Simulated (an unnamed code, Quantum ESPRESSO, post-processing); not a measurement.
# Ballistic transmission: Sb chain with one C atom in line, part 4 of 4

Aim: the zero-bias transmission with pwcond for this junction: Sb chain with one C atom in line.

Quantum ESPRESSO 7.5; plane-wave DFT, PBEsol, GBRV ultrasoft pseudopotentials; cross-check by the unnamed code with PAW datasets.

So far. Step 2 (Ground state): The run needed 17 iterations to bring the estimated error under 1e-07 Ry; the largest force on any atom, held or free, is 0.84 eV/Å. Step 3 (The open system): At no point does T exceed the number of channels.

## (5) Cross-check with the unnamed code

A second code with its own PAW datasets, on the same atoms.

Level of this step: plane-wave DFT, PBEsol, unnamed-code PAW (unnamed code).

File input.yaml:

```yaml
crystal:
  lattice:
    - [7.5, 0.0, 0.0]
    - [0.0, 7.5, 0.0]
    - [0.0, 0.0, 23.19]
  atoms:
    - { symbol: Sb, position: [0.5, 0.5, 0.0] }
    - { symbol: Sb, position: [0.5, 0.5, 0.1185855972] }
    - { symbol: Sb, position: [0.5, 0.5, 0.2371711945] }
    - { symbol: Sb, position: [0.5, 0.5, 0.3557567917] }
    - { symbol: C, position: [0.5, 0.5, 0.4407072014] }
    - { symbol: Sb, position: [0.5, 0.5, 0.525657611] }
    - { symbol: Sb, position: [0.5, 0.5, 0.6442432083] }
    - { symbol: Sb, position: [0.5, 0.5, 0.7628288055] }
    - { symbol: Sb, position: [0.5, 0.5, 0.8814144028] }
kpoints:
  mp_grid: { grid: [1, 1, 4] }
hamiltonian:
  xc: pbesol
scf:
  occupations: { method: fermi_dirac, width: 0.1 }
  convergence: { dr2_threshold: 1.0e-08 }
output:
  transmission:
    leads: [[0, 1]]
    e_range: [-2.0, 2.0]
    de: 0.05
    kmesh: [1, 1]
    reduced_basis: true
  write_potential: true
  write_density: true
  volumetric_format: npy
```

Command:

```sh
dft run input.yaml --threads 2 --pin off --max-ram 4096MiB --backend cpu --events-out ev --progress --plain --runs-dir out
```

Numbers of over 12 decimals in the logs are rounded to 6 here.

What it wrote:

```text
Engine: dft, aarch64-unknown-linux-gnu
Pseudopotentials: kind: paw
Pseudopotential: Sb, paw, valence charge 15, recommended cutoff 420 eV (normal), Sb.paw
Pseudopotential: C, paw, valence charge 4, recommended cutoff 420 eV (normal), C.paw
Functional definition: PBEsol
  exchange = pbesol_x
  correlation = pbesol_c
Crystal: 9 atoms, lattice volume = 1304.438 Å³
Basis set: ecut = 420 eV, 25533 PW (Γ)
Bands: 75, of which v1, the nominal top of the filled ones, is band 62 counted from 1 (61 counted from 0)
Symmetry: 16 space group operations
Space group: P4/mmm (ITA 123), of the structure as read, at distance tolerance 1.1e-4 Å
k-points: 3 of 4
Non-local potential: Sb, projectors of the file, l = 0: 2, l = 1: 2, l = 2: 2, l = 3: 2
Non-local potential: C, projectors of the file, l = 0: 2, l = 1: 2, l = 2: 1
PAW form: soft (Blöchl's): semilocal exchange-correlation on the pseudo side does not see the compensation charge
PAW frozen core: Sb, regenerated for the run's functional, and the local potential with it (the file was generated under x = pbe(κ = 0.804, μ = 0.219515), c = pbe(β = 0.066725))
PAW frozen core: C, regenerated for the run's functional, and the local potential with it (the file was generated under x = pbe(κ = 0.804, μ = 0.219515), c = pbe(β = 0.066725))
PAW one-centre angular grid: Sb, 590 points (default); XC on 64 Gauss nodes
PAW one-centre angular grid: C, 110 points (default); XC on 64 Gauss nodes
Initial density: superposition of atomic densities (neutral atoms: chi_scale 0, normalization atom), corrected by the library's trained network
Initial wavefunctions: pseudopotential atomic-orbital guess
Functional: x = pbesol(κ = 0.804, μ = 0.123457), c = pbesol(β = 0.046)
SCF iter   1: F=—  HF=-51496.821833 eV  |F-HF|=—  |Δ(HF+E_count)|=         —  Δρ=3.50e-3  dr2=4.65e-1  ethr=1.77e-3  ⟨swp⟩=6.7  Hψ=866  notcnv=0
preconditioner: auto → LDOS  [metal: Δε(μ)=0.054 eV  Ē_g=6.422 eV  σ=0.100 eV  W_gap=0.13  n_scr=128 (ndim 8)  ℏωp=6.8 eV  f_vac=0.651  D(μ)=6.69/eV (n_scr^D=18)  β→1.0]
SCF iter   2: F=—  HF=-51496.774759 eV  |F-HF|=—  |Δ(HF+E_count)|=   4.71e-2  Δρ=1.89e-3  dr2=7.91e-2  ethr=3.75e-4  ⟨swp⟩=3.0  Hψ=391  notcnv=0
SCF iter   3: F=—  HF=-51496.763250 eV  |F-HF|=—  |Δ(HF+E_count)|=   1.15e-2  Δρ=3.82e-4  dr2=3.03e-3  ethr=6.38e-5  ⟨swp⟩=3.0  Hψ=472  notcnv=0
SCF iter   4: F=—  HF=-51496.763006 eV  |F-HF|=—  |Δ(HF+E_count)|=   2.44e-4  Δρ=9.15e-5  dr2=1.43e-4  ethr=2.44e-6  ⟨swp⟩=2.0  Hψ=396  notcnv=0
SCF iter   5: F=—  HF=-51496.763053 eV  |F-HF|=—  |Δ(HF+E_count)|=   4.68e-5  Δρ=4.06e-5  dr2=2.90e-5  ethr=1.15e-7  ⟨swp⟩=2.0  Hψ=413  notcnv=0
SCF iter   6: F=—  HF=-51496.763031 eV  |F-HF|=—  |Δ(HF+E_count)|=   2.23e-5  Δρ=7.78e-6  dr2=9.53e-7  ethr=2.34e-8  ⟨swp⟩=2.0  Hψ=413  notcnv=0
SCF iter   7: F=—  HF=-51496.762766 eV  |F-HF|=—  |Δ(HF+E_count)|=   2.65e-4  Δρ=2.71e-6  dr2=1.43e-7  ethr=7.68e-10  ⟨swp⟩=2.0  Hψ=421  notcnv=0
SCF iter   8: F=-51496.762766 eV  HF=-51496.762766 eV  |F-HF|=4.76e-9  |Δ(HF+E_count)|=   1.55e-8  Δρ=6.12e-7  dr2=5.75e-9  ethr=8.06e-12  ⟨swp⟩=4.3  Hψ=789  notcnv=0
SCF 1 converged in 8 iterations: F = -51496.762766 eV  dr2 = 5.75e-9
  greatest PAW one-centre occupation: 0.997 electrons in one spin orbital (limit 2), on the Sb atom at site 5 (counted from 0), in its partial waves of l = 2
transmission: 30 of 180 steps passed
transmission: 60 of 180 steps passed
[...]
transmission: 180 of 180 steps passed
WARN: The output density's exchange-correlation potential varies sharply where the density is thin. Do not read a vacuum level from v_tot or v_xc, or from such a field of the output density. On a cell that repeats whose density bears no net charge and no dipole along the vacuum's axis use v_es (v_loc + v_h of the components); under efield.dipole_correction with no amplitude use v_es + v_field, which holds any externa [...]
SCF converged after 8 iterations
Free energy (F): -51496.762766 eV
Harris-Foulkes:  -51496.762766 eV  (|F-HF|=4.76e-9)
Internal energy: -51496.546447 eV  (E = F + TS)
E sigma→0 (E₀):  -51496.654606 eV
Entropy (-TS):   -0.216319 eV (-24.035 meV/atom)
Fermi energy:    -2.148019 eV
--- Per-component energies (eV) ---
  E_band       = -2753.964924
  E_kinetic    = 1731.643115
  E_local      = -27445.301143  (includes V_loc(G=0)·N_el)
  E_nonlocal   = 2939.329364
  E_hartree    = 12392.467460
  E_xc         = -1131.466618
  E_vxc        = -810.175352  (∫ρ·V_xc dr)
  E_paw        = -36089.470943  (= ΣΔE_a)
  E_vpaw       = -3954.401428  (= ΣTr[D̂ρ^β])
  E_aug_tail   = -0.000008  (compensation charges beyond the density's cutoff)
  E_ewald      = -3896.423631
  E_core_change = 2.675957  (= ΣΔE_core)
  E_smearing   = -0.216319  (= −TS)
  E_closure    = -0.000000  (closes the sum)
  Σ components = -51496.762766   (vs F -51496.762766, Δ=0.00e0)
--- Band table (eV) ---
  k-point 0: bands = [... 58 lower, -2.8022, -2.6990, -2.6990, -2.5254, -1.6518, -1.4881, -1.4881, -1.4535, ... 9 higher]
  k-point 1: bands = [... 58 lower, -3.0038, -2.9695, -2.4626, -2.4626, -1.8188, -1.8188, -1.1936, -1.1216, ... 9 higher]
  k-point 2: bands = [... 58 lower, -3.1631, -3.1631, -2.1758, -2.1758, -2.1293, -2.1293, -0.8551, -0.8551, ... 9 higher]
--- Transmission ---
  basis      : 497 plane waves across, 30 finite elements along
  points     : 1, standing for a mesh of 1 x 1
  energies   : 81 from -2.000000 to 2.000000 eV about the Fermi level, 0.050000 eV apart; the leads are filled to 0.000000 eV, and channels, transmission and decay are at 0.000000 eV
  crystal 0  : Sb1, at the sites [0, 1], period 2.7500 Å, over 22.00 Å; its Hamiltonian steps by up to 33.8 meV: too much for a lead, lay more layers or, if its atoms are ordered, name the step of that order
    offset         : up to 0.0000 Å between an atom of the period and one for which it stands
    channels       : 3.000000e0 a spin
    conductance    : none, the energies end too early or step too widely for 300 K: set another output.transmission.e_range or a lower de, or, where they end at an eighth of basis.ecutwfc, a higher one
  junction   : crystal 0 to crystal 0, -0.68 to 19.76 Å
    transmission   : 2.489950e0 a spin
    error estimate : 1.459448e-4 a spin from the reduction of the transverse basis, at the most 5.581874e-4 at -1.500000 eV
    conductance    : none, the energies end too early or step too widely for 300 K: set another output.transmission.e_range or a lower de, or, where they end at an eighth of basis.ecutwfc, a higher one
```

Elapsed: 45 s, on 2 threads of Arm Neoverse V1, shared host; peak memory 1.6 GiB; 88 s of CPU time.

Read from the output:

```
free energy                                  : -51496.7628 eV
energy at zero smearing                      : -51496.6546 eV
smearing term TS                             : 0.2163 eV
Fermi energy                                 : -2.148 eV
symmetry operations                          : 16
transmission at the Fermi level, one spin    : 2.490
step of the lead's Hamiltonian over a period : 33.8 meV
```

Per spin. Table of transmission by energy, zero at the Fermi level:

| energy (eV) | transmission |
| --- | --- |
| -2.00 | 0.532 |
| -1.85 | 0.531 |
| -1.70 | 0.530 |
| -1.60 | 0.627 |
| -1.45 | 1.28 |
| -1.30 | 1.72 |
| -1.15 | 1.97 |
| -1.05 | 2.08 |
| -0.90 | 2.20 |
| -0.75 | 2.29 |
| -0.60 | 2.35 |
| -0.50 | 2.39 |
| -0.35 | 2.43 |
| -0.20 | 2.46 |
| -0.05 | 2.48 |
| 0.00 | 2.49 |
| 0.05 | 2.49 |
| 0.20 | 2.50 |
| 0.35 | 2.51 |
| 0.50 | 2.50 |
| 0.60 | 2.50 |
| 0.75 | 2.48 |
| 0.90 | 2.44 |
| 1.05 | 2.39 |
| 1.15 | 2.35 |
| 1.30 | 2.25 |
| 1.45 | 2.11 |
| 1.60 | 1.88 |
| 1.70 | 1.67 |
| 1.85 | 1.18 |
| 2.00 | 0.472 |

Per spin. The open channels by energy, zero at the Fermi level:

| energy (eV) | open channels |
| --- | --- |
| -2.00 | 1 |
| -1.85 | 1 |
| -1.70 | 1 |
| -1.60 | 3 |
| -1.45 | 3 |
| -1.30 | 3 |
| -1.15 | 3 |
| -1.05 | 3 |
| -0.90 | 3 |
| -0.75 | 3 |
| -0.60 | 3 |
| -0.50 | 3 |
| -0.35 | 3 |
| -0.20 | 3 |
| -0.05 | 3 |
| 0.00 | 3 |
| 0.05 | 3 |
| 0.20 | 3 |
| 0.35 | 3 |
| 0.50 | 3 |
| 0.60 | 3 |
| 0.75 | 3 |
| 0.90 | 3 |
| 1.05 | 3 |
| 1.15 | 3 |
| 1.30 | 3 |
| 1.45 | 3 |
| 1.60 | 3 |
| 1.70 | 3 |
| 1.85 | 3 |
| 2.00 | 1 |

The unnamed code finds T = 2.49 against pwcond's 2.48.

## (6) All levels side by side

All levels:

| step | T at the Fermi level (per spin) | conductance (G0) | r.m.s. T(E) from the first | CPU time of the step (s) | peak memory (GiB) |
| --- | --- | --- | --- | --- | --- |
| unnamed code | 2.49 | - | 0 | 88.02 | 1.574 |
| pwcond | 2.482 | 2.482 | 0.1521 | - | - |
| pwcond, changed setting | 2.482 | 2.482 | 0.1517 | - | - |

Per spin. Transmission against energy, zero at the Fermi level:

| energy (eV) | unnamed code | pwcond | pwcond, changed setting |
| --- | --- | --- | --- |
| -2.00 | 0.532 | 0.540 | 0.540 |
| -1.90 | 0.531 | 0.537 | 0.537 |
| -1.70 | 0.530 | 0.532 | 0.532 |
| -1.60 | 0.627 | 0.530 | 0.530 |
| -1.40 | 1.45 | 1.14 | 1.14 |
| -1.30 | 1.72 | 1.47 | 1.47 |
| -1.20 | 1.91 | 1.72 | 1.72 |
| -1.00 | 2.13 | 2.04 | 2.04 |
| -0.90 | 2.20 | 2.13 | 2.13 |
| -0.80 | 2.26 | 2.20 | 2.20 |
| -0.60 | 2.35 | 2.31 | 2.31 |
| -0.50 | 2.39 | 2.35 | 2.35 |
| -0.30 | 2.44 | 2.40 | 2.40 |
| -0.20 | 2.46 | 2.47 | 2.47 |
| -0.10 | 2.48 | 2.47 | 2.47 |
| 0.00 | 2.49 | 2.48 | 2.48 |
| 0.10 | 2.50 | 2.49 | 2.49 |
| 0.20 | 2.50 | 2.50 | 2.50 |
| 0.30 | 2.51 | 2.51 | 2.51 |
| 0.50 | 2.50 | 2.51 | 2.51 |
| 0.60 | 2.50 | 2.51 | 2.51 |
| 0.80 | 2.47 | 2.49 | 2.49 |
| 0.90 | 2.44 | 2.47 | 2.47 |
| 1.00 | 2.41 | 2.45 | 2.45 |
| 1.20 | 2.32 | 2.37 | 2.37 |
| 1.30 | 2.25 | 2.32 | 2.32 |
| 1.40 | 2.16 | 2.25 | 2.25 |
| 1.60 | 1.88 | 2.03 | 2.03 |
| 1.70 | 1.67 | 1.87 | 1.87 |
| 1.90 | 0.948 | 1.34 | 1.34 |
| 2.00 | 0.472 | 0.913 | 0.912 |

## (7) By hand

G = 2.48 × 77.48 µS = 192 µS a cell, a resistance of 5.20 kΩ.

## (8) Results

```json
{
 "conductance from T at the Fermi level, a cell (G₀ = 2e²/h)": "2.48 G₀",
 "lead channels per spin": "3.00",
 "the same conductance by the unnamed code": "2.49 G₀"
}
```

The junction conducts 2.48 G₀ a cell at the Fermi level (PBEsol, GBRV ultrasoft). At the Fermi level the junction passes 83 % of what the leads offer. At the Fermi level pwcond and the unnamed code differ by 0.30 %, a close match. The unnamed code finds a step of 34 meV across the lead's period inside the junction cell: the lead is too short to be bulk-like, which bears on both codes. Over -2 to 2 eV, T lies between 0.53 and 2.5 per spin. The geometry is as built, not relaxed, and the leads are short.

[Logs are printed without paths, hosts, clocks, repeated set-up lines and the standing remarks that a program may print on its own settings, such as how far it seeks lower states.]

[Hosts, paths, dates, database ids (printed as entryN), source tags and the programs' standing remarks are cut or masked in the printed files.]

[Maps of the electrostatic potential energy from the unnamed code leave out the sawtooth potential of an applied field or a dipole correction, so their vacuum need not be flat; planar profiles and work functions include it.]
